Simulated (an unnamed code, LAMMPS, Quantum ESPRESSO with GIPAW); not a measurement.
# Si13B4O32: predicting 29Si parameters site by site

The model is an amorphous boron-doped silica of 49 atoms, Si13B4O32, relaxed by DFT.

```xyz
49
Lattice="8.9359 0.1726 0.2948 0.1726 8.8827 -0.2982 0.2948 -0.2982 9.2952" Properties=species:S:1:pos:R:3 pbc="T T T"
Si    8.6699    1.5995    5.3127
Si    6.5368    2.1278    0.8417
Si    7.0376    3.6479    3.4644
Si    4.1128    3.3003    4.7965
Si    3.9358    7.4662    1.6850
Si    6.8290    8.3508    2.1679
Si    2.7497    5.8740    3.8301
Si    2.4569    1.0852    3.5546
Si    1.8888    2.1371    0.7229
Si    8.0625    3.2412    7.7064
Si    4.4204    7.2628    6.1966
Si    8.8462    6.0223    2.8353
Si    5.3678    4.3979    7.2516
B     6.4404   -0.0802    5.2550
B     4.2447    3.2622    0.1042
B     0.1578    4.1385    0.2563
B     3.2360    8.2183    8.5823
O     7.5961    0.4459    5.7971
O     7.4039    2.0676    8.6376
O     2.9496    4.3347    4.3155
O     6.1987    0.0584    3.9092
O     5.1863    1.9082   10.0127
O     5.2056    4.0301    8.8344
O     3.5241    8.1345    7.2472
O     0.4457    2.7953    0.4229
O     6.9184    4.0542    6.8611
O     9.0430    2.5191    6.6175
O     0.4532    5.0667    1.2196
O     3.2871    8.6282    2.6274
O     6.9884    0.6808    1.4261
O     2.8916    3.2428    0.0535
O     7.7114    5.1291    3.6128
O     1.1053    0.7656    4.4229
O     3.4135    6.8515    4.9704
O     1.1551    6.1578    3.5645
O     3.5302    6.0582    2.3994
O     3.5825    1.7951    4.4983
O     6.9587    3.3249    1.8671
O     2.0832    2.0832    2.3315
O     3.3704    7.5438    0.1593
O     2.2953    0.3870    9.3202
O     4.3675    3.4243    6.4010
O     5.0447    5.9440    6.9169
O    -0.1308    4.1956    8.3580
O     8.1568    7.4283    2.3615
O     7.9769    2.5324    4.1726
O     5.5613    7.5182    1.5782
O     5.6954    8.1800    5.7593
O     5.5205    3.6467    4.0481
```

Atoms are numbered through the whole cell, in this order.

| atom | surroundings | further | mean bond (Å) | bridge angle (°) |
| --- | --- | --- | --- | --- |
| Si1 | Q4 | next 1 B, 3 Si | 1.638 | 142 |
| Si2 | Q4 | next 1 B, 3 Si | 1.633 | 138 |
| Si3 | Q4 | next 4 Si | 1.628 | 151 |
| Si4 | Q4 | next 4 Si | 1.628 | 144 |
| Si5 | Q4 | next 1 B, 3 Si | 1.630 | 143 |
| Si6 | Q4 | next 1 B, 3 Si | 1.628 | 145 |
| Si7 | Q4 | next 4 Si | 1.637 | 142 |
| Si8 | Q4 | next 4 Si | 1.628 | 148 |
| Si9 | Q4 | next 3 B, 1 Si | 1.622 | 137 |
| Si10 | Q4 | next 1 B, 3 Si | 1.639 | 130 |
| Si11 | Q4 | next 2 B, 2 Si | 1.632 | 154 |
| Si12 | Q4 | next 1 B, 3 Si | 1.636 | 144 |
| Si13 | Q4 | next 1 B, 3 Si | 1.629 | 137 |

**Question.** What NMR parameters does DFT with PBE give for these sites (GIPAW shieldings, PAW field gradients)?

Shifts follow from reference lines fitted to measured solids with this functional and these files. 29Si: δ = (307.6 − σ) / 1.246, zero at TMS, fitted to 11 measured sites in Al2Si2O5(OH)4, Al2SiO5, BaSiO3, Li2Si2O5, LiAlSi2O6, Mg3Si4O10(OH)2, Na2Si2O5, SiO2 and SrLi2SiO4 and others, with a scatter of 1.4 ppm (standard error over the points kept). Those crystals were relaxed in atoms and cell by the unnamed code on the PAW set used for this model (soft_1). The σ that goes into the line is σ_iso plus the shape term of a spherical sample, 6.6 ppm here. The silicon line rests on four-coordinate oxides alone. Of the shifts, some of 29Si (fitted from -108.5 to -68 ppm) lie beyond the fitted range, where the error can exceed the scatter.

σ_iso holds no macroscopic shape term. These nuclei have spin ½ and no quadrupolar coupling.

| atom | σ_iso (ppm) | span (ppm) | δ_iso (ppm) |
| --- | --- | --- | --- |
| Si1 | 431.1 | 33.4 | -104.4 |
| Si2 | 424.8 | 35.1 | -99.3 |
| Si3 | 441.1 | 16.4 | -112.4 |
| Si4 | 432.3 | 28.3 | -105.3 |
| Si5 | 431.8 | 37.4 | -105.0 |
| Si6 | 437.9 | 23.6 | -109.9 |
| Si7 | 431.7 | 15.3 | -104.9 |
| Si8 | 437.0 | 23.3 | -109.2 |
| Si9 | 429.8 | 19.9 | -103.4 |
| Si10 | 416.0 | 26.6 | -92.3 |
| Si11 | 447.2 | 14.1 | -117.3 |
| Si12 | 437.7 | 29.5 | -109.7 |
| Si13 | 428.7 | 17.3 | -102.5 |

Over the 13 sites of class Q4, δ_iso falls with the mean bridging angle, by 0.94 ppm for each degree (correlation -0.96). The shares of structural units belong to this one small cell, cooled at 20 K/ps, and are not those of a real glass. The response used a single k-point, (¼, ¼, ¼). In tests on three oxide cells of about 25 atoms that left errors of 1 to 3.5 ppm on Si and Al, under 1 ppm on B, Li and H and 5 to 12 ppm on O (r.m.s., against a shifted 2×2×2 mesh); other nuclei were not tested. Spans missed by up to 10 ppm on Si and Al and by tens of ppm on O, so none are given for anions. The reference line of 29Si has a scatter of 1.4 ppm.

Measured cost of this study's runs, whether or not they are used above (PBE, Si13B4O32, 49 atoms), on shared hosts:

| program | run | k-mesh | cutoff | hardware | wall time |
| --- | --- | --- | --- | --- | --- |
| unnamed code | SCF and fields at the nuclei | 2×2×2 | 420 eV | 4 threads of Arm Neoverse V1 | 43 s |

Each time is that of one step. Some steps read the files of earlier runs, which need not all be listed here.

[Logs are printed without paths, hosts, clocks, repeated set-up lines and the standing remarks that a program may print on its own settings, such as how far it seeks lower states.]

[Hosts, paths, dates, database ids (printed as entryN), source tags and the programs' standing remarks are cut or masked in the printed files.]

[Where a shifted k mesh is named, it is that of the shielding runs; field gradients and relaxations by the unnamed code can have run on the unshifted mesh.]

[This study's Quantum ESPRESSO runs used a patched development version (8.0dev).]
